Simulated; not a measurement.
Some values are withheld and marked by numbers in brackets.

```cif
data_cu
_symmetry_space_group_name_H-M 'P 1'
_symmetry_Int_Tables_number 1
_cell_length_a 11.9340
_cell_length_b 11.2460
_cell_length_c 5.9129
_cell_angle_alpha 90.000
_cell_angle_beta 90.000
_cell_angle_gamma 90.000
_cell_volume 793.57
loop_
_atom_site_label
_atom_site_type_symbol
_atom_site_fract_x
_atom_site_fract_y
_atom_site_fract_z
_atom_site_occupancy
Cu1 Cu 0.29350 0.50000 0.00000 1
Cu2 Cu 0.39671 0.69054 0.99821 1
Cu3 Cu 0.49998 0.50000 0.00000 1
Cu4 Cu 0.60325 0.69054 0.99821 1
Cu5 Cu 0.39259 0.43393 0.33891 1
Cu6 Cu 0.49998 0.63396 0.33748 1
Cu7 Cu 0.60737 0.43393 0.33891 1
Cu8 Cu 0.39259 0.56607 0.66109 1
Cu9 Cu 0.49998 0.36604 0.66252 1
Cu10 Cu 0.60737 0.56607 0.66109 1
Cu11 Cu 0.39671 0.30946 0.00179 1
Cu12 Cu 0.60325 0.30946 0.00179 1
Cu13 Cu 0.70646 0.50000 0.00000 1
_calc_subject 'Cu wire along [111], 13 atoms a period: bands along the axis'
_calc_method 'DFT PBE, plane waves, PAW; relaxation of a wire's period; PAW set soft_1 (and 1 further level or step)'
_calc_program 'unnamed code'
_calc_settings_of_one_run 'cutoff 420 eV, 1×1×13 k-mesh, Fermi-Dirac occupations, smearing width 0.05 eV, PAW set soft 1'
_calc_cost '2 runs, 2.6 min in all on 4 threads of Intel Xeon Platinum 8488C (Sapphire Rapids), shared host (the runs of this entry)'
_calc_notes 'Values taken over the cell’s volume include its vacuum.'
_calc_cell_length_pbe '5.913 Å'
_calc_ballistic_conductance_by_band_crossings_a_lower_bound_pbe '[1]'
```

Fill in the bracketed values.

[1] ballistic conductance by band crossings, a lower bound, PBE (Cu wire along [111], 13 atoms a period): 3 G₀. Under PBE the cell's length is 5.91 Å, and the bands cross the Fermi level 3 times between Γ and Z, which gives a perfect wire at least 3 G₀ (opposite crossings within one step of the path cancel in such a count).

[Logs are printed without paths, hosts, clocks, repeated set-up lines and the standing remarks that a program may print on its own settings, such as how far it seeks lower states.]

[Hosts, paths, dates, database ids (printed as entryN), source tags and the programs' standing remarks are cut or masked in the printed files.]
